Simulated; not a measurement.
# honeycomb AlN 5 layers, AA': gap against applied field, fitted and tested on a withheld row

System: honeycomb AlN 5 layers, AA', 5 N and 5 Al in the cell. Cell as run: a = 3.244, b = 3.244, c = 26.510 Å, angles 90.0, 90.0, 120.0°, 10 atoms. From the study “5-layer honeycomb AlN (AA') in a perpendicular field”.

Method: plane-wave DFT, PBE-D3(BJ), built-in PAW; response to a field along the normal, atoms held. The program's warnings: xc potential rough in thin density. Semilocal functionals give gaps that are too small, and excitons are not included.

The smaller of the gaps on the path and on the k-mesh, counted as 0 under 0.03 eV; in a wide-gap layer a fall can come from a state in the tilted vacuum.

Results; the value marked ? is withheld:

```tsv
applied field (V/Å)	gap (eV)
-0.1	3.4481
0	?
0.1	3.4481
0.2	3.3395
0.3	3.1790
```

**Question.** What gap should the row at applied field = 0 V/Å hold? Fit a suitable law to the other rows.

**Law.** A field shifts band edges to first order where they sit on different layers and to second order through mixing, so the gap is fitted as a parabola in the field. In symbols, E_g = c0 + c1 F + c2 F², with gap in eV.

**Fit.** Least squares on 4 rows gives c0 = 3.47964, c1 = -0.019568 and c2 = -3.29386.

```tsv
applied field (V/Å)	computed	fit	computed − fit
-0.1	3.4481	3.44866	-0.00056
0.1	3.4481	3.44474	0.00336
0.2	3.3395	3.34397	-0.00447
0.3	3.1790	3.17732	0.00168
```

The linear term is -0.0196 eV per V/Å and the quadratic one -3.29 eV per (V/Å)².

**Prediction.** At applied field = 0 V/Å the law predicts 3.47964 eV. The computed value is 3.4898 eV, 0.01016 above the prediction (0.3 % of it). The row lies between fitted rows, so this is an interpolation.

Wall times in the study that this comes from, which may hold more runs than are used here (PBE-D3(BJ), AlN, 10 atoms, k-mesh 18×18×1, cutoff 420 eV), all on 2 threads of Arm Neoverse V1, shared host:

| run | runs | wall time |
| --- | --- | --- |
| SCF, bands and DOS | 1 | 31 s |
| SCF and bands | 4 | 36 to 39 s each |

[Logs are printed without paths, hosts, clocks, repeated set-up lines and the standing remarks that a program may print on its own settings, such as how far it seeks lower states.]

[Hosts, paths, dates, database ids (printed as entryN), source tags and the programs' standing remarks are cut or masked in the printed files.]

[Maps of the electrostatic potential energy from the program leave out the sawtooth potential of an applied field or a dipole correction, so their vacuum need not be flat; planar profiles and work functions include it.]
